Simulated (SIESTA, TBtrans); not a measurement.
# Transport through 1,7-heptanediamine between adatoms on two Ag(111) faces, 3 x 3 cell, part 2 of 2

Aim: how much does the transmission of 1,7-heptanediamine between adatoms on two Ag(111) faces, 3 x 3 cell hang on the level of theory, and what does each level cost? The current runs along the third cell vector; the first and last atoms are layers of the leads.

SIESTA 5.4.2 and TBtrans 5.4.2; PBE, numerical atomic orbitals (DZP), PseudoDojo norm-conserving files converted to PSML; other levels are named step by step (the session's first sound run).

So far. Step 2 (The electrode): SIESTA lists orbital radii in bohr. The longest on the lead's atoms, 6.90 bohr, is 3.65 Å, so two such orbitals overlap up to 7.30 Å; the nearest atoms of layers two apart are 9.73 Å apart. The projectors of the pseudopotentials let the Hamiltonian reach a little farther than the overlap. Step 3 (The junction at zero bias, case PBE, DZP): This run is periodic; the leads' self-energies come in only at the next step.

## Step 4: Transmission at zero bias, case PBE, DZP

This step: PBE, numerical atomic orbitals (DZP), PseudoDojo norm-conserving files converted to PSML; Hamiltonian of the periodic cell between leads' self-energies (TBtrans 5.4.2).

T(E) comes from the Green function of the saved Hamiltonian with both leads attached, energy by energy.

File TBT.fdf:

```
TS.Voltage 0 eV
TBT.HS DEV.TSHS
%block TBT.k
  4 0 0 0.0
  0 4 0 0.0
  0 0 1 0.0
%endblock TBT.k
%block TBT.Contour.line
  from -1.02 eV to 1.02 eV
  delta 0.04 eV
  method mid-rule
%endblock TBT.Contour.line
TBT.T.Bulk true
TBT.DOS.Gf true
TBT.T.Eig 3
TBT.Elecs.Eta 0.0001 eV
%include DEV.fdf
```

On the command line:

```bash
> OMP_NUM_THREADS=1 mpirun -n 4 tbtrans TBT.fdf > dzp.tbt0.out
```

Output:

```text
[set-up: chosen lines alone; mixer, timer, moment and ruler lines and repeats of a warning are left out throughout]
                           *  WELCOME TO TBtrans  *
reinit: Reading from file TBT.fdf
reinit: System Label: DEV
tbt: Number of transport k-points = 10
tbt: Electronic temperature (reference)             =  300.0000 K
tbt: No applied bias
tbt:           >> Electrodes <<
tbt: >> Left
tbt:   Chemical shift                               =    0.000000 eV
tbt:   Electronic temperature                       =  300.000000 K
tbt:   Electrode self-energy imaginary Eta          =  0.1000E-03 eV
tbt: >> Right
tbt:   Chemical shift                               =    0.000000 eV
tbt:   Electronic temperature                       =  300.000000 K
tbt:   Electrode self-energy imaginary Eta          =  0.1000E-03 eV
ts:              >> TBtrans contour <<
 Left principal cell is perfect!
 Right principal cell is perfect!
Region (47): [A]-device
  [ 28 -- 74 ]
  [ 1 -- 27 ]
  [ 28 -- 37 ]
  [ 75 -- 101 ]
  [ 56 -- 74 ]
Region (3): [TRI] device region
tbt: [memory] sum of electrode and sparse: 60.626 MB
tbt: Estimated file size of DEV.TBT.nc: 3.165 MB
[...]
Currents (ensure entire Fermi function window):
Left -> Right, V [V] / I [A]:  0.00000     V /  0.00000     A
Left -> Right, V [V] / P [W]:  0.00000     V /  0.00000     W
```

Wall time 30 min (4 MPI ranks of Arm Neoverse V1, shared host); peak memory 0.69 GiB.

This step gave:

| Item | Value |
| --- | --- |
| transmission at the Fermi level | 1.40e-5 |
| open channels of the lead | 7.685 |
| conductance | 1.41e-5 G₀ |
| thermopower | -6.806 μV/K |

One spin. Table of transmission by energy, zero at the Fermi level:

energy (eV), transmission and a bar from the least value:
```
   -1.000    0.00001 
   -0.920    0.00001 #
   -0.800    0.00001 #
   -0.720    0.00001 ##
   -0.600    0.00001 ###
   -0.520    0.00001 ####
   -0.440    0.00001 #####
   -0.320    0.00001 ########
   -0.240    0.00002 ##################
   -0.160    0.00001 ##########
   -0.040    0.00001 ###########
    0.000    0.00001 ############
    0.040    0.00001 #############
    0.160    0.00002 ##################
    0.240    0.00002 ############################
    0.280    0.00002 #############################
    0.320    0.00002 ###############
    0.440    0.00001 ##########
    0.520    0.00001 ###########
    0.600    0.00001 ############
    0.720    0.00002 ################
    0.800    0.00002 ##################
    0.920    0.00002 ########################
    1.000    0.00002 ##############################
```

At the mean Fermi level; k in fractions of b1, b2. Transmission by k:

```tsv
k1	k2	weight	t
-0.25	-5.91e-18	0.125	1.79e-5
0	0	0.0625	7.53e-6
0.5	1.18e-17	0.0625	1.01e-5
-0.25	0.25	0.125	1.13e-5
0	0.25	0.125	1.87e-5
0.25	0.25	0.125	1.86e-5
0.5	0.25	0.125	1.13e-5
-0.25	0.5	0.125	1.31e-5
0	0.5	0.0625	1.23e-5
0.5	0.5	0.0625	1.22e-5
```

One spin. The open channels of the lead by energy, zero at the Fermi level:

```tsv
energy (eV)	open channels of the lead
-1.000	5.69
-0.920	5.69
-0.880	5.69
-0.800	5.69
-0.720	5.69
-0.640	5.69
-0.600	5.69
-0.520	6.06
-0.440	6.81
-0.360	7.56
-0.320	7.56
-0.240	7.68
-0.160	7.68
-0.120	7.69
-0.040	7.69
0.000	7.69
0.040	7.69
0.120	7.69
0.160	7.69
0.240	7.69
0.320	7.31
0.360	7.31
0.440	7.31
0.520	7.31
0.600	7.31
0.640	7.31
0.720	7.31
0.800	7.31
0.880	7.31
0.920	7.31
1.000	7.31
```

Eigenchannel transmission against energy, zero at the Fermi level:

```tsv
energy (eV)	channel 1	channel 2	channel 3
-1.000	7.6e-6	9.5e-9	1.1e-9
-0.920	7.9e-6	9.7e-9	1.2e-9
-0.880	8.0e-6	9.8e-9	1.2e-9
-0.800	8.3e-6	1.0e-8	1.3e-9
-0.720	8.6e-6	1.1e-8	1.3e-9
-0.640	9.0e-6	1.1e-8	1.4e-9
-0.600	9.2e-6	1.2e-8	1.5e-9
-0.520	9.7e-6	1.3e-8	1.6e-9
-0.440	1.0e-5	1.5e-8	2.0e-9
-0.360	1.1e-5	1.6e-8	2.4e-9
-0.320	1.2e-5	1.7e-8	2.7e-9
-0.240	1.7e-5	1.9e-8	3.4e-9
-0.160	1.3e-5	2.0e-8	3.8e-9
-0.120	1.3e-5	2.1e-8	4.1e-9
-0.040	1.3e-5	2.2e-8	4.8e-9
0.000	1.4e-5	2.2e-8	5.2e-9
0.040	1.5e-5	2.3e-8	5.7e-9
0.120	1.6e-5	2.4e-8	6.9e-9
0.160	1.7e-5	2.5e-8	7.7e-9
0.240	2.3e-5	2.6e-8	9.8e-9
0.320	1.6e-5	2.7e-8	6.9e-9
0.360	1.4e-5	2.6e-8	6.9e-9
0.440	1.3e-5	2.5e-8	7.8e-9
0.520	1.4e-5	2.5e-8	9.3e-9
0.600	1.4e-5	2.6e-8	1.1e-8
0.640	1.5e-5	2.7e-8	1.3e-8
0.720	1.6e-5	2.9e-8	1.6e-8
0.800	1.8e-5	3.2e-8	1.9e-8
0.880	1.9e-5	3.8e-8	2.1e-8
0.920	2.1e-5	4.2e-8	2.2e-8
1.000	2.4e-5	5.3e-8	2.3e-8
```

The conductance is 1.4e-5 G0. At the Fermi level one eigenchannel carries it, with T = 1.4e-5 (means over the transverse mesh). The thermopower is negative, since T(E) rises through the Fermi level. By hand: With G0 = 2e²/h = 77.48 µS, G = 1.4e-5 × 77.48 µS = 0.00109 µS, a resistance of 917 MΩ a cell. Mott's formula S = −(π²k²T/3e) d ln T/dE has the factor 7.33 µV/K × eV at 300 K; T(−0.05 eV) = 1.34e-5 and T(+0.05 eV) = 1.47e-5 give a slope of 0.933 per eV and S ≈ -6.84 µV/K, against -6.81 from the full integral.

## Step 5: The junction at zero bias, case basis SZP

This step: PBE, numerical atomic orbitals (SZP), PseudoDojo norm-conserving files converted to PSML; periodic run of the junction (SIESTA 5.4.2).

Changed here: basis SZP. A smaller basis is cheaper as a rule and a larger one more complete; the conductance shows what that is worth. The electrode was run again at this level first.

File DEV.fdf:

```
SystemLabel DEV
NumberOfAtoms 101
NumberOfSpecies 4
%block ChemicalSpeciesLabel
  1 47 Ag
  2 1 H
  3 7 N
  4 6 C
%endblock ChemicalSpeciesLabel
LatticeConstant 1.0 Ang
%block LatticeVectors
  8.803479 0.000000 0.000000
  4.401740 7.624037 0.000000
  0.000000 0.000000 33.348752
%endblock LatticeVectors
AtomicCoordinatesFormat Ang
%block AtomicCoordinatesAndAtomicSpecies
  0.000000 0.000000 1.198002 1
  1.467247 2.541346 1.198002 1
  2.934493 5.082691 1.198002 1
  2.934493 0.000000 1.198002 1
  4.401740 2.541346 1.198002 1
  5.868986 5.082691 1.198002 1
  5.868986 0.000000 1.198002 1
  7.336233 2.541346 1.198002 1
  8.803479 5.082691 1.198002 1
  1.467247 0.847115 3.594005 1
  2.934493 3.388461 3.594005 1
  4.401740 5.929806 3.594005 1
  4.401740 0.847115 3.594005 1
  5.868986 3.388461 3.594005 1
  7.336233 5.929806 3.594005 1
  7.336233 0.847115 3.594005 1
  8.803479 3.388461 3.594005 1
  10.270726 5.929806 3.594005 1
  2.934493 1.694230 5.990009 1
  4.401740 4.235576 5.990009 1
  5.868986 6.776922 5.990009 1
  5.868986 1.694230 5.990009 1
  7.336233 4.235576 5.990009 1
  8.803479 6.776922 5.990009 1
  8.803479 1.694230 5.990009 1
  10.270726 4.235576 5.990009 1
  11.737973 6.776922 5.990009 1
  4.401740 2.541346 8.146412 1
  6.364449 1.608120 8.470857 2
  5.502290 0.490288 9.287822 2
[... 65 atom lines left out ...]
  5.868986 1.694230 32.150751 1
  7.336233 4.235576 32.150751 1
  8.803479 6.776922 32.150751 1
  8.803479 1.694230 32.150751 1
  10.270726 4.235576 32.150751 1
  11.737973 6.776922 32.150751 1
%endblock AtomicCoordinatesAndAtomicSpecies
XC.Functional GGA
XC.Authors PBE
PAO.BasisSize SZP
PAO.EnergyShift 0.01 Ry
PAO.SplitNorm 0.15
Mesh.Cutoff 300 Ry
ElectronicTemperature 300 K
Spin non-polarized
MaxSCFIterations 200
SCF.MustConverge true
SCF.DM.Tolerance 0.0001
SCF.H.Tolerance 0.001 eV
SCF.Mixer.Method Pulay
SCF.Mixer.Weight 0.05
SCF.Mixer.History 10
WriteMullikenPop 1
%block kgrid.MonkhorstPack
  4 0 0 0.0
  0 4 0 0.0
  0 0 2 0.0
%endblock kgrid.MonkhorstPack
%block TS.Elecs
  Left
  Right
%endblock TS.Elecs
%block TS.Elec.Left
  HS ELEC.TSHS
  chemical-potential Left
  semi-inf-direction -A3
  electrode-position 1
  bulk false
  Eta 0.0001 eV
  Out-of-core true
  tbt.Out-of-core false
%endblock TS.Elec.Left
%block TS.Elec.Right
  HS ELEC.TSHS
  chemical-potential Right
  semi-inf-direction +A3
  electrode-position end -1
  bulk false
  Eta 0.0001 eV
  Out-of-core true
  tbt.Out-of-core false
%endblock TS.Elec.Right
%block TS.ChemPots
  Left
  Right
%endblock TS.ChemPots
%block TS.ChemPot.Left
  mu V/2
  contour.eq
    begin
      C-Left
      T-Left
    end
%endblock TS.ChemPot.Left
%block TS.Contour.C-Left
  part circle
  from -110.0 eV + V/2 to -10 kT + V/2
  points 40
  method g-legendre
%endblock TS.Contour.C-Left
%block TS.Contour.T-Left
  part tail
  from prev to inf
  points 10
  method g-fermi
%endblock TS.Contour.T-Left
%block TS.ChemPot.Right
  mu -V/2
  contour.eq
    begin
      C-Right
      T-Right
    end
%endblock TS.ChemPot.Right
%block TS.Contour.C-Right
  part circle
  from -110.0 eV - V/2 to -10 kT - V/2
  points 40
  method g-legendre
%endblock TS.Contour.C-Right
%block TS.Contour.T-Right
  part tail
  from prev to inf
  points 10
  method g-fermi
%endblock TS.Contour.T-Right
TS.Elecs.Neglect.Principal true
TS.Contours.Eq.Pole 2.5 eV
%block TS.Contours.nEq
  neq
%endblock TS.Contours.nEq
%block TS.Contour.nEq.neq
  part line
  from -|V|/2 - 5 kT to |V|/2 + 5 kT
  delta 0.02 eV
  method mid-rule
%endblock TS.Contour.nEq.neq
SaveElectrostaticPotential true
DM.UseSaveDM true
SolutionMethod diagon
TS.HS.Save true
```

On the command line:

```bash
> OMP_NUM_THREADS=1 mpirun -n 4 siesta DEV.fdf > szp.scf0.out
```

Output:

```text
[...]
initatomlists: Number of atoms, orbitals, and projectors:    101  1115  1494
siesta: k-grid: Number of k-points = 23
Attempting to read DM from file... Failed...
InitMesh: MESH = 80 x 80 x 360 = 2304000
[...]
iscf     Eharris(eV)        E_KS(eV)     FreeEng(eV)     dDmax    Ef(eV) dHmax(eV)
[...]
scf:   19  -314022.186236  -314022.186226  -314022.266948  0.000050 -2.448413  0.002048
   scf:   20  -314022.186249  -314022.186238  -314022.266950  0.000039 -2.448417  0.001634
   scf:   21  -314022.186254  -314022.186246  -314022.266952  0.000037 -2.448520  0.001449
   scf:   22  -314022.186302  -314022.186274  -314022.266954  0.000078 -2.448598  0.000828
[...]
SCF Convergence by DM+H criterion
max |DM_out - DM_in|         :     0.0000784413
max |H_out - H_in|      (eV) :     0.0008284183
SCF cycle converged after 22 iterations
siesta:         Total = -314022.186274
siesta:         Fermi =      -2.448598
dhscf: Vacuum level (max, mean) =    0.636909    0.055327 eV
Job completed
```

Wall time 17 min (4 MPI ranks); peak memory 1.6 GiB.

This step gave:

```
free energy  : -314022.2670 eV
Fermi energy : -2.449 eV
orbitals     : 1115
```

The largest force on an atom between the electrode layers is 2.8 eV/Å, so this geometry lies well off its minimum at this level.

## Step 6: T(E) at 0 V, case basis SZP

This step: PBE, numerical atomic orbitals (SZP), PseudoDojo norm-conserving files converted to PSML; Hamiltonian of the periodic cell between leads' self-energies (TBtrans 5.4.2).

TBT.fdf is that of step 4.

On the command line:

```bash
> OMP_NUM_THREADS=1 mpirun -n 4 tbtrans TBT.fdf > szp.tbt0.out
```

Output:

```text
[set-up: chosen lines alone; mixer, timer, moment and ruler lines and repeats of a warning are left out throughout]
                           *  WELCOME TO TBtrans  *
reinit: Reading from file TBT.fdf
reinit: System Label: DEV
tbt: Number of transport k-points = 10
tbt: Electronic temperature (reference)             =  300.0000 K
tbt: No applied bias
tbt:           >> Electrodes <<
tbt: >> Left
tbt:   Chemical shift                               =    0.000000 eV
tbt:   Electronic temperature                       =  300.000000 K
[...]
tbt:   Electronic temperature                       =  300.000000 K
tbt:   Electrode self-energy imaginary Eta          =  0.1000E-03 eV
ts:              >> TBtrans contour <<
 Left principal cell is perfect!
 Right principal cell is perfect!
Region (47): [A]-device
  [ 28 -- 74 ]
  [ 1 -- 27 ]
  [ 28 -- 37 ]
  [ 75 -- 101 ]
  [ 56 -- 74 ]
Region (3): [TRI] device region
tbt: [memory] sum of electrode and sparse: 33.168 MB
tbt: Estimated file size of DEV.TBT.nc: 2.193 MB
[...]
Currents (ensure entire Fermi function window):
Left -> Right, V [V] / I [A]:  0.00000     V /  0.00000     A
Left -> Right, V [V] / P [W]:  0.00000     V /  0.00000     W
```

Wall time 10 min (4 MPI ranks); peak memory 0.43 GiB.

This step gave:

```
transmission at the Fermi level : 1.15e-5
conductance                     : 1.16e-5 G₀
```

One spin. The transmission by energy, zero at the Fermi level:

```tsv
energy (eV)	transmission
-1.000	4.9e-6
-0.920	5.2e-6
-0.880	5.3e-6
-0.800	5.6e-6
-0.720	6.0e-6
-0.640	6.3e-6
-0.600	6.5e-6
-0.520	7.0e-6
-0.440	7.6e-6
-0.360	8.3e-6
-0.320	8.8e-6
-0.240	1.0e-5
-0.160	1.3e-5
-0.120	1.1e-5
-0.040	1.1e-5
0.000	1.1e-5
0.040	1.2e-5
0.120	1.3e-5
0.160	1.4e-5
0.240	1.7e-5
0.320	2.2e-5
0.360	1.4e-5
0.440	1.3e-5
0.520	1.3e-5
0.600	1.4e-5
0.640	1.5e-5
0.720	1.6e-5
0.800	1.8e-5
0.880	2.0e-5
0.920	2.2e-5
1.000	2.5e-5
```

The conductance is 1.2e-5 G0, 18 % under that of the case PBE, DZP. At the Fermi level one eigenchannel carries it, with T = 1.1e-5 (means over the transverse mesh).

## Step 7: Levels compared

This step: transmission of one junction over levels of basis, functional and code, with cost (SIESTA post-processed).

The levels are set side by side. They share one geometry, unless a row names other leads, so they differ by the settings that each row names.

Times from shared hosts. Ladder, by row:

```tsv
level	program	T at E_F, sum over listed spins	conductance (G0)	r.m.s. of T(E) from the first row	core-minutes, all zero-bias steps
PBE, DZP	TBtrans	1.40e-5	1.41e-5	0	312.4
basis SZP	TBtrans	1.15e-5	1.16e-5	2.72e-6	115.1
```

1e-10 stands for smaller values and for energies where a level's lead has no channel. The transmission by energy, zero at the Fermi level:

```tsv
energy (eV)	PBE, DZP	basis SZP
-1.000	7.6e-6	4.9e-6
-0.960	7.8e-6	5.0e-6
-0.880	8.0e-6	5.3e-6
-0.840	8.2e-6	5.5e-6
-0.800	8.3e-6	5.6e-6
-0.720	8.7e-6	6.0e-6
-0.680	8.8e-6	6.1e-6
-0.640	9.0e-6	6.3e-6
-0.560	9.4e-6	6.8e-6
-0.520	9.7e-6	7.0e-6
-0.440	1.0e-5	7.6e-6
-0.400	1.1e-5	8.0e-6
-0.360	1.1e-5	8.3e-6
-0.280	1.3e-5	9.3e-6
-0.240	1.7e-5	1.0e-5
-0.200	1.4e-5	1.1e-5
-0.120	1.3e-5	1.1e-5
-0.080	1.3e-5	1.1e-5
-0.040	1.4e-5	1.1e-5
0.000	1.4e-5	1.1e-5
0.040	1.5e-5	1.2e-5
0.080	1.5e-5	1.3e-5
0.120	1.6e-5	1.3e-5
0.200	1.9e-5	1.5e-5
0.240	2.3e-5	1.7e-5
0.280	2.3e-5	2.0e-5
0.360	1.4e-5	1.4e-5
0.400	1.3e-5	1.3e-5
0.440	1.3e-5	1.3e-5
0.520	1.4e-5	1.3e-5
0.560	1.4e-5	1.3e-5
0.640	1.5e-5	1.5e-5
0.680	1.5e-5	1.5e-5
0.720	1.6e-5	1.6e-5
0.800	1.8e-5	1.8e-5
0.840	1.8e-5	1.9e-5
0.880	1.9e-5	2.0e-5
0.960	2.2e-5	2.3e-5
1.000	2.4e-5	2.5e-5
```

## Step 8: Results

```json
{
  "conductance, PBE, DZP": "1.4e-5 G₀",
  "conductance, basis SZP": "1.2e-5 G₀"
}
```

**Reading.** The conductance is 1.4e-5 G0 by PBE, DZP and spans 1.2e-5 (basis SZP) to 1.4e-5 G0 (PBE, DZP) over the 2 levels of the ladder counted here; side tests aren't counted. So the choice matters moderately. Among rungs that give a conductance the cost spans 115 to 312 core-minutes on shared hosts, where costs within about 30 % count as alike and the number of cycles enters too; no other level comes within 10 % of the conductance by PBE, DZP. The geometry stands as built, unrelaxed; at zero bias the first case bears forces up to 2.0 eV/Å on atoms away from the electrode layers. Semilocal functionals misplace molecular levels, as a rule towards the Fermi level. The lower face lies in the electrode layer itself, so the junction's own Hamiltonian is kept there and the leads enter by their self-energies alone. The transverse mesh and the energy step were not refined, so the conductance is not shown to be converged. Of the session's 7 records, 1 is not shown: repeated electrode runs and relaxations, cycles of the same form as earlier ones, some side tests of settings, or summaries that rest on unsound runs.

[Logs are printed without paths, hosts, clocks, repeated set-up lines and the standing remarks that a program may print on its own settings, such as how far it seeks lower states.]

[Hosts, paths, dates, database ids (printed as entryN), source tags and the programs' standing remarks are cut or masked in the printed files.]

[The hand estimate by Mott's formula is printed only where it lies within 25 % of the full integral.]
